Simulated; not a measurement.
Entries from a set of simulations; values are calculated unless marked as measured.

```
! title: 6-layer 1T-NiS2 (AA) in a perpendicular field
! method: plane-wave DFT, PBE-D3(BJ), built-in PAW (and 1 further level or step)
! program: unnamed code
! settings of one run: cutoff 420 eV, 18×18×1 k-mesh, Fermi-Dirac occupations, smearing width 0.02585 eV, 6 layers, stack 6-layer 1T-NiS2 (AA), PAW set soft 2
! cost: 6 runs, 37 min in all on 4 threads of Arm Neoverse N1, shared host (the runs of this entry)
! notes: This run has no spin polarisation, although Ni can carry a moment. The program’s warnings: xc potential rough in thin density. The main runs have no spin polarisation; a magnetic state could lie lower and would change these results.
! gap without field: none
! work function, upper face: 5.53 eV
! equivalent conductor thickness, atoms held: 26.7 Å
CELL_PARAMETERS angstrom
3.36032 0.00000 0.00000
-1.68016 2.91012 0.00000
0.00000 0.00000 42.59729
ATOMIC_POSITIONS crystal
S 0.66667 0.33333 0.21128
Ni 0.00000 0.00000 0.23878
S 0.33333 0.66667 0.26552
S 0.66667 0.33333 0.31633
Ni 0.00000 0.00000 0.34332
S 0.33333 0.66667 0.37046
S 0.66667 0.33333 0.42080
Ni 0.00000 0.00000 0.44785
S 0.33333 0.66667 0.47498
S 0.66667 0.33333 0.52502
Ni 0.00000 0.00000 0.55215
S 0.33333 0.66667 0.57920
S 0.66667 0.33333 0.62954
Ni 0.00000 0.00000 0.65668
S 0.33333 0.66667 0.68367
S 0.66667 0.33333 0.73448
Ni 0.00000 0.00000 0.76122
S 0.33333 0.66667 0.78872
```

[Logs are printed without paths, hosts, clocks, repeated set-up lines and the standing remarks that a program may print on its own settings, such as how far it seeks lower states.]

[Hosts, paths, dates, database ids (printed as entryN), source tags and the programs' standing remarks are cut or masked in the printed files.]

[Maps of the electrostatic potential energy from the program leave out the sawtooth potential of an applied field or a dipole correction, so their vacuum need not be flat; planar profiles and work functions include it.]
